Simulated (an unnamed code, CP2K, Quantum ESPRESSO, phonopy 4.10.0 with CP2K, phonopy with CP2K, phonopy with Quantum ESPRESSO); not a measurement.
# WS2 (P-3m1): what a setting does to phonons from forces, part 2 of 3

Aim: how the phonons of WS2 (P-3m1) from displaced cells move with one setting, and at what cost.

Quantum ESPRESSO 7.5; DFT LDA, scalar-relativistic, plane waves, JTH PAW pseudopotentials (first level; the others are named where they enter).

So far, highest optical zone-centre mode (no LO-TO term) (cm⁻¹): step 5 (force constants by phonopy, Quantum ESPRESSO LDA (own cell)) 388; step 7 (from forces to phonons, shift 0.02 Å, LDA, phonopy 4.10.0 with CP2K) 359.

## 10. Force constants by phonopy, shift 0.001 Å

Level of this step: DFT LDA, Gaussian and plane waves, DZVP-MOLOPT-SR-GTH basis, GTH pseudopotentials (phonopy 4.10.0 with CP2K).

Input file phonons.py:

```python
import numpy as np
import phonopy

ph = phonopy.load('phonopy_disp.yaml', produce_fc=False, is_nac=False)
f = np.load('forces.npy')
ph.forces = f - f.mean(axis=1, keepdims=True)
ph.produce_force_constants()
ph.symmetrize_force_constants()
ph.run_qpoints([[0, 0, 0]])
print('THz', np.round(ph.qpoints.frequencies[0], 3))
ph.set_irreps([0, 0, 0], degeneracy_tolerance=0.05)
ph.show_irreps()
```

Started as:

```console
$ python phonons.py
```

Output:

```text
THz [-0.    -0.     0.     6.446  6.446  8.212  8.212 10.518 10.776]

-------------------------------
  Irreducible representations
-------------------------------
q-point: [0. 0. 0.]
Point group: -3m
Point group at q-point: -3m

Original rotation matrices:

     1         2         3         4         5         6
 --------  --------  --------  --------  --------  --------
  1  0  0  -1  0  0   0 -1  0   0  1  0  -1  1  0   1 -1  0
  0  1  0   0 -1  0   1 -1  0  -1  1  0  -1  0  0   1  0  0
  0  0  1   0  0 -1   0  0  1   0  0 -1   0  0  1   0  0 -1

     7         8         9        10        11        12
 --------  --------  --------  --------  --------  --------
[...]
Transformation matrix:

 1.000 -0.000  0.000
 0.000  1.000  0.000
 0.000  0.000  1.000

Rotation matrices after transformation matrix:

     E         i        C3        S6        C3        S6
 --------  --------  --------  --------  --------  --------
[...]
C2'       sgd       C2'       sgd       C2'       sgd
 --------  --------  --------  --------  --------  --------
[...]
1  0  0  -1  0  0   0 -1  0   0  1  0  -1  1  0   1 -1  0
  0  0 -1   0  0  1   0  0 -1   0  0  1   0  0 -1   0  0  1

Character table:

  1 (  -0.000): Not found. Try adjusting tolerance value in IRREPS.
    ( 3,   0.0) ( 3, 180.0) ( 0,   0.0) ( 0,   0.0) ( 0,   0.0) ( 0,   0.0)
    ( 1, 180.0) ( 1,   0.0) ( 1, 180.0) ( 1,   0.0) ( 1, 180.0) ( 1,   0.0)

  4 (   6.446): Eu
    ( 2,   0.0) ( 2, 180.0) ( 1, 180.0) ( 1,   0.0) ( 1, 180.0) ( 1,   0.0)
[...]
6 (   8.212): Eg
[...]
8 (  10.518): A1g
[...]
9 (  10.776): A2u
    ( 1,   0.0) ( 1, 180.0) ( 1,   0.0) ( 1, 180.0) ( 1,   0.0) ( 1, 180.0)
    ( 1, 180.0) ( 1,   0.0) ( 1, 180.0) ( 1,   0.0) ( 1, 180.0) ( 1,   0.0)
```

The highest optical mode goes from 388 cm⁻¹ in the first run to 359 cm⁻¹ in the same cell.

## 11. The two compared: Quantum ESPRESSO LDA JTH PAW 40 (own cell) and CP2K LDA DZVP-MOLOPT-SR-GTH 800, shift 0.001 A

Modes are paired by rank here, not by symmetry.

Numbers from this step:

- root-mean-square difference: 19.44 cm⁻¹
- largest difference: 28.46 cm⁻¹

Mode numbers are those of the first run; the acoustic modes at Γ are left out. Frequencies side by side, by row:

| q (reciprocal lattice) | mode | Quantum ESPRESSO LDA JTH PAW 40 (own cell) (cm⁻¹) | CP2K LDA DZVP-MOLOPT-SR-GTH 800, shift 0.001 A (cm⁻¹) |
| --- | --- | --- | --- |
| 0 0 0 | 4 | 232.7 | 215 |
| 0 0 0 | 5 | 232.7 | 215 |
| 0 0 0 | 6 | 278.9 | 273.9 |
| 0 0 0 | 7 | 278.9 | 273.9 |
| 0 0 0 | 8 | 378.9 | 350.8 |
| 0 0 0 | 9 | 387.9 | 359.5 |

The largest difference on the solved modes is 28.5 cm⁻¹, 7.3 % of the first level's highest frequency, between 388 and 359 cm⁻¹ as paired by rank.

## 12. Displaced cells, shift 0.005 Å

Input file forces.py:

```python
import os
import numpy as np
from ase.io import read, write
from ase.units import Rydberg
from ase.calculators.cp2k import CP2K
from glob import glob

INP = '''&FORCE_EVAL
 &DFT
  &XC
   &XC_FUNCTIONAL PADE
   &END
  &END
  &MGRID
   REL_CUTOFF 60
  &END
  &QS
   EPS_DEFAULT 1E-12
  &END
  &KPOINTS
   SCHEME MONKHORST-PACK 15 15 1
   GAMMA_CENTERED T
  &END
  &SCF
   EPS_SCF 2E-8
   SCF_GUESS ATOMIC
   ADDED_MOS 8
   &DIAGONALIZATION
   &END
   &MIXING
    METHOD BROYDEN_MIXING
    ALPHA 0.2
    NBUFFER 10
   &END
   &SMEAR
    METHOD FERMI_DIRAC
    ELECTRONIC_TEMPERATURE 1160
   &END
  &END
 &END
&END'''

def calculator(label):
    return CP2K(command='mpirun -n 4 cp2k.psmp -s', label=label, xc=None, basis_set='DZVP-MOLOPT-SR-GTH', basis_set_file='BASIS_MOLOPT',
                potential_file='GTH_POTENTIALS', pseudo_potential='GTH-PADE', cutoff=800 * Rydberg, max_scf=200,
                stress_tensor=False, print_level='MEDIUM', inp=INP)

forces = []
for name in sorted(glob('POSCAR-*')):
    atoms = read(name, format='vasp')
    atoms.calc = calculator(name.replace('POSCAR', 'disp'))
    forces.append(atoms.get_forces())
    print(name, 'energy', round(atoms.get_potential_energy(), 6), 'eV  largest force', round(float(abs(forces[-1]).max()), 5), 'eV/A', flush=True)
    atoms.calc.close()
np.save('forces.npy', np.array(forces))
```

Input file POSCAR:

```
W  S 
 1.0000000000000000
     3.1161633114657445    0.0000000000000000    0.0000000000000000
    -1.5580816307328720    2.6986766045041319    0.0000000000000000
     0.0000000000000000    0.0000000000000000   20.0000000000000000
 W   S  
   1   2
Direct
  0.0000000000000000  0.0000000000000000  0.5000000000000000
  0.3333333333333333  0.6666666666666666  0.5795376000000000
  0.6666666666666666  0.3333333333333333  0.4204624000000000
```

Input file displace.py:

```python
import phonopy
from phonopy.interface.calculator import read_crystal_structure, write_supercells_with_displacements

cell, info = read_crystal_structure('POSCAR', interface_mode='vasp')
ph = phonopy.Phonopy(cell, supercell_matrix=[1, 1, 1], primitive_matrix='P')
ph.generate_displacements(distance=0.005, is_diagonal=False)
write_supercells_with_displacements('vasp', ph.supercell, ph.supercells_with_displacements)
ph.save('phonopy_disp.yaml')
print(len(ph.supercells_with_displacements), 'displaced supercells of', len(ph.supercell), 'atoms')
```

Started as:

```console
$ python displace.py
$ python forces.py
```

Output:

```text
POSCAR-001 energy -2416.552829 eV  largest force 0.26723 eV/A
POSCAR-002 energy -2416.552648 eV  largest force 0.3235 eV/A
POSCAR-003 energy -2416.552849 eV  largest force 0.26738 eV/A
POSCAR-004 energy -2416.551433 eV  largest force 0.33153 eV/A
POSCAR-005 energy -2416.554105 eV  largest force 0.25926 eV/A
```

The largest force components lie between 0.26 and 0.33 eV/Å.

## 13. From forces to phonons, shift 0.005 Å

phonons.py is that of step 10.

Started as:

```console
$ python phonons.py
```

Output:

```text
THz [-0.     0.     0.     6.448  6.448  8.212  8.212 10.518 10.776]

-------------------------------
  Irreducible representations
-------------------------------
q-point: [0. 0. 0.]
Point group: -3m
Point group at q-point: -3m

Original rotation matrices:

     1         2         3         4         5         6
 --------  --------  --------  --------  --------  --------
  1  0  0  -1  0  0   0 -1  0   0  1  0  -1  1  0   1 -1  0
  0  1  0   0 -1  0   1 -1  0  -1  1  0  -1  0  0   1  0  0
  0  0  1   0  0 -1   0  0  1   0  0 -1   0  0  1   0  0 -1

     7         8         9        10        11        12
 --------  --------  --------  --------  --------  --------
[...]
Transformation matrix:

 1.000 -0.000  0.000
 0.000  1.000  0.000
 0.000  0.000  1.000

Rotation matrices after transformation matrix:

     E         i        C3        S6        C3        S6
 --------  --------  --------  --------  --------  --------
[...]
C2'       sgd       C2'       sgd       C2'       sgd
 --------  --------  --------  --------  --------  --------
[...]
1  0  0  -1  0  0   0 -1  0   0  1  0  -1  1  0   1 -1  0
  0  0 -1   0  0  1   0  0 -1   0  0  1   0  0 -1   0  0  1

Character table:

  1 (  -0.000): Not found. Try adjusting tolerance value in IRREPS.
    ( 3,   0.0) ( 3, 180.0) ( 0,   0.0) ( 0,   0.0) ( 0,   0.0) ( 0,   0.0)
    ( 1, 180.0) ( 1,   0.0) ( 1, 180.0) ( 1,   0.0) ( 1, 180.0) ( 1,   0.0)

  4 (   6.448): Eu
    ( 2,   0.0) ( 2, 180.0) ( 1, 180.0) ( 1,   0.0) ( 1, 180.0) ( 1,   0.0)
[...]
6 (   8.212): Eg
[...]
8 (  10.518): A1g
[...]
9 (  10.776): A2u
    ( 1,   0.0) ( 1, 180.0) ( 1,   0.0) ( 1, 180.0) ( 1,   0.0) ( 1, 180.0)
    ( 1, 180.0) ( 1,   0.0) ( 1, 180.0) ( 1,   0.0) ( 1, 180.0) ( 1,   0.0)
```

The highest optical mode goes from 388 cm⁻¹ in the first run to 359 cm⁻¹ in the same cell.

## 14. The two compared: Quantum ESPRESSO LDA JTH PAW 40 (own cell) and CP2K LDA DZVP-MOLOPT-SR-GTH 800, shift 0.005 A

Modes are paired by rank here, not by symmetry.

Numbers from this step:

```
root-mean-square difference : 19.43 cm⁻¹
largest difference          : 28.48 cm⁻¹
```

Mode numbers are those of the first run; the acoustic modes at Γ are left out. Frequencies side by side, by row:

| q (reciprocal lattice) | mode | Quantum ESPRESSO LDA JTH PAW 40 (own cell) (cm⁻¹) | CP2K LDA DZVP-MOLOPT-SR-GTH 800, shift 0.005 A (cm⁻¹) |
| --- | --- | --- | --- |
| 0 0 0 | 4 | 232.7 | 215.1 |
| 0 0 0 | 5 | 232.7 | 215.1 |
| 0 0 0 | 6 | 278.9 | 273.9 |
| 0 0 0 | 7 | 278.9 | 273.9 |
| 0 0 0 | 8 | 378.9 | 350.8 |
| 0 0 0 | 9 | 387.9 | 359.4 |

The largest difference on the solved modes is 28.5 cm⁻¹, 7.3 % of the first level's highest frequency, between 388 and 359 cm⁻¹ as paired by rank.

## 15. Displaced cells, shift 0.05 Å

forces.py is that of step 12.

POSCAR is that of step 12.

displace.py, as its differences from that of step 12:

```diff
@@ -5,3 +5,3 @@
 ph = phonopy.Phonopy(cell, supercell_matrix=[1, 1, 1], primitive_matrix='P')
-ph.generate_displacements(distance=0.005, is_diagonal=False)
+ph.generate_displacements(distance=0.05, is_diagonal=False)
 write_supercells_with_displacements('vasp', ph.supercell, ph.supercells_with_displacements)
```

Started as:

```console
$ python displace.py
$ python forces.py
```

Output:

```text
POSCAR-001 energy -2416.542432 eV  largest force 0.43297 eV/A
POSCAR-002 energy -2416.524719 eV  largest force 1.12742 eV/A
POSCAR-003 energy -2416.544842 eV  largest force 0.32477 eV/A
POSCAR-004 energy -2416.523965 eV  largest force 0.88071 eV/A
POSCAR-005 energy -2416.549631 eV  largest force 0.59456 eV/A
```

The largest force components lie between 0.32 and 1.1 eV/Å.

## 16. From forces to phonons, shift 0.05 Å

phonons.py is that of step 13.

Started as:

```console
$ python phonons.py
```

Output:

```text
THz [ 0.     0.     0.     6.622  6.622  8.215  8.215 10.524 10.768]

-------------------------------
  Irreducible representations
-------------------------------
q-point: [0. 0. 0.]
Point group: -3m
Point group at q-point: -3m

Original rotation matrices:

     1         2         3         4         5         6
 --------  --------  --------  --------  --------  --------
  1  0  0  -1  0  0   0 -1  0   0  1  0  -1  1  0   1 -1  0
  0  1  0   0 -1  0   1 -1  0  -1  1  0  -1  0  0   1  0  0
  0  0  1   0  0 -1   0  0  1   0  0 -1   0  0  1   0  0 -1

     7         8         9        10        11        12
 --------  --------  --------  --------  --------  --------
[...]
Transformation matrix:

 1.000 -0.000  0.000
 0.000  1.000  0.000
 0.000  0.000  1.000

Rotation matrices after transformation matrix:

     E         i        C3        S6        C3        S6
 --------  --------  --------  --------  --------  --------
[...]
C2'       sgd       C2'       sgd       C2'       sgd
 --------  --------  --------  --------  --------  --------
[...]
1  0  0  -1  0  0   0 -1  0   0  1  0  -1  1  0   1 -1  0
  0  0 -1   0  0  1   0  0 -1   0  0  1   0  0 -1   0  0  1

Character table:

  1 (   0.000): Not found. Try adjusting tolerance value in IRREPS.
    ( 3,   0.0) ( 3, 180.0) ( 0,   0.0) ( 0,   0.0) ( 0,   0.0) ( 0,   0.0)
    ( 1, 180.0) ( 1,   0.0) ( 1, 180.0) ( 1,   0.0) ( 1, 180.0) ( 1,   0.0)

  4 (   6.622): Eu
    ( 2,   0.0) ( 2, 180.0) ( 1, 180.0) ( 1,   0.0) ( 1, 180.0) ( 1,   0.0)
[...]
6 (   8.215): Eg
[...]
8 (  10.524): A1g
[...]
9 (  10.768): A2u
    ( 1,   0.0) ( 1, 180.0) ( 1,   0.0) ( 1, 180.0) ( 1,   0.0) ( 1, 180.0)
    ( 1, 180.0) ( 1,   0.0) ( 1, 180.0) ( 1,   0.0) ( 1, 180.0) ( 1,   0.0)
```

The highest optical mode goes from 388 cm⁻¹ in the first run to 359 cm⁻¹ in the same cell.

## 17. The two compared: Quantum ESPRESSO LDA JTH PAW 40 (own cell) and CP2K LDA DZVP-MOLOPT-SR-GTH 800, shift 0.05 A

Modes are paired by rank here, not by symmetry.

Numbers from this step:

```yaml
root_mean_square_difference: 17.92 cm⁻¹
largest_difference: 28.75 cm⁻¹
```

Mode numbers are those of the first run; the acoustic modes at Γ are left out. Frequencies side by side, by row:

| q (reciprocal lattice) | mode | Quantum ESPRESSO LDA JTH PAW 40 (own cell) (cm⁻¹) | CP2K LDA DZVP-MOLOPT-SR-GTH 800, shift 0.05 A (cm⁻¹) |
| --- | --- | --- | --- |
| 0 0 0 | 4 | 232.7 | 220.9 |
| 0 0 0 | 5 | 232.7 | 220.9 |
| 0 0 0 | 6 | 278.9 | 274 |
| 0 0 0 | 7 | 278.9 | 274 |
| 0 0 0 | 8 | 378.9 | 351 |
| 0 0 0 | 9 | 387.9 | 359.2 |

The largest difference on the solved modes is 28.8 cm⁻¹, 7.4 % of the first level's highest frequency, between 388 and 359 cm⁻¹ as paired by rank.

## 18. Forces on displaced atoms, shift 0.1 Å

forces.py is that of step 15.

POSCAR is that of step 15.

displace.py, as its differences from that of step 15:

```diff
@@ -5,3 +5,3 @@
 ph = phonopy.Phonopy(cell, supercell_matrix=[1, 1, 1], primitive_matrix='P')
-ph.generate_displacements(distance=0.05, is_diagonal=False)
+ph.generate_displacements(distance=0.1, is_diagonal=False)
 write_supercells_with_displacements('vasp', ph.supercell, ph.supercells_with_displacements)
```

Started as:

```console
$ python displace.py
$ python forces.py
```

Output:

```text
POSCAR-001 energy -2416.508272 eV  largest force 0.94431 eV/A
POSCAR-002 energy -2416.440406 eV  largest force 2.2416 eV/A
POSCAR-003 energy -2416.520262 eV  largest force 0.66048 eV/A
POSCAR-004 energy -2416.465917 eV  largest force 1.43056 eV/A
POSCAR-005 energy -2416.510846 eV  largest force 1.24598 eV/A
```

The largest force components lie between 0.66 and 2.2 eV/Å.

## 19. From forces to phonons, shift 0.1 Å

phonons.py is that of step 16.

Started as:

```console
$ python phonons.py
```

Output:

```text
THz [-0.    -0.     0.     6.873  6.873  8.222  8.222 10.54  10.742]

-------------------------------
  Irreducible representations
-------------------------------
q-point: [0. 0. 0.]
Point group: -3m
Point group at q-point: -3m

Original rotation matrices:

     1         2         3         4         5         6
 --------  --------  --------  --------  --------  --------
  1  0  0  -1  0  0   0 -1  0   0  1  0  -1  1  0   1 -1  0
  0  1  0   0 -1  0   1 -1  0  -1  1  0  -1  0  0   1  0  0
  0  0  1   0  0 -1   0  0  1   0  0 -1   0  0  1   0  0 -1

     7         8         9        10        11        12
 --------  --------  --------  --------  --------  --------
[...]
Transformation matrix:

 1.000 -0.000  0.000
 0.000  1.000  0.000
 0.000  0.000  1.000

Rotation matrices after transformation matrix:

     E         i        C3        S6        C3        S6
 --------  --------  --------  --------  --------  --------
[...]
C2'       sgd       C2'       sgd       C2'       sgd
 --------  --------  --------  --------  --------  --------
[...]
1  0  0  -1  0  0   0 -1  0   0  1  0  -1  1  0   1 -1  0
  0  0 -1   0  0  1   0  0 -1   0  0  1   0  0 -1   0  0  1

Character table:

  1 (  -0.000): Not found. Try adjusting tolerance value in IRREPS.
    ( 3,   0.0) ( 3, 180.0) ( 0,   0.0) ( 0,   0.0) ( 0,   0.0) ( 0,   0.0)
    ( 1, 180.0) ( 1,   0.0) ( 1, 180.0) ( 1,   0.0) ( 1, 180.0) ( 1,   0.0)

  4 (   6.873): Eu
    ( 2,   0.0) ( 2, 180.0) ( 1, 180.0) ( 1,   0.0) ( 1, 180.0) ( 1,   0.0)
[...]
6 (   8.222): Eg
[...]
8 (  10.540): A1g
[...]
9 (  10.742): A2u
    ( 1,   0.0) ( 1, 180.0) ( 1,   0.0) ( 1, 180.0) ( 1,   0.0) ( 1, 180.0)
    ( 1, 180.0) ( 1,   0.0) ( 1, 180.0) ( 1,   0.0) ( 1, 180.0) ( 1,   0.0)
```

The highest optical mode goes from 388 cm⁻¹ in the first run to 358 cm⁻¹ in the same cell.

## 20. The two compared: Quantum ESPRESSO LDA JTH PAW 40 (own cell) and CP2K LDA DZVP-MOLOPT-SR-GTH 800, shift 0.1 A

Modes are paired by rank here, not by symmetry.

Numbers from this step:

```
root-mean-square difference : 16.78 cm⁻¹
largest difference          : 29.62 cm⁻¹
```

Mode numbers are those of the first run; the acoustic modes at Γ are left out. Frequencies side by side, by row:

| q (reciprocal lattice) | mode | Quantum ESPRESSO LDA JTH PAW 40 (own cell) (cm⁻¹) | CP2K LDA DZVP-MOLOPT-SR-GTH 800, shift 0.1 A (cm⁻¹) |
| --- | --- | --- | --- |
| 0 0 0 | 4 | 232.7 | 229.3 |
| 0 0 0 | 5 | 232.7 | 229.3 |
| 0 0 0 | 6 | 278.9 | 274.2 |
| 0 0 0 | 7 | 278.9 | 274.2 |
| 0 0 0 | 8 | 378.9 | 351.6 |
| 0 0 0 | 9 | 387.9 | 358.3 |

The largest difference on the solved modes is 29.6 cm⁻¹, 7.6 % of the first level's highest frequency, between 388 and 358 cm⁻¹ as paired by rank.

(Continued in part 3 of 3.)

[Host names and launcher messages were left out of these logs when they were recorded.]

[Logs are printed without paths, hosts, clocks, repeated set-up lines and the standing remarks that a program may print on its own settings, such as how far it seeks lower states.]

[Hosts, paths, dates, database ids (printed as entryN), source tags and the programs' standing remarks are cut or masked in the printed files.]
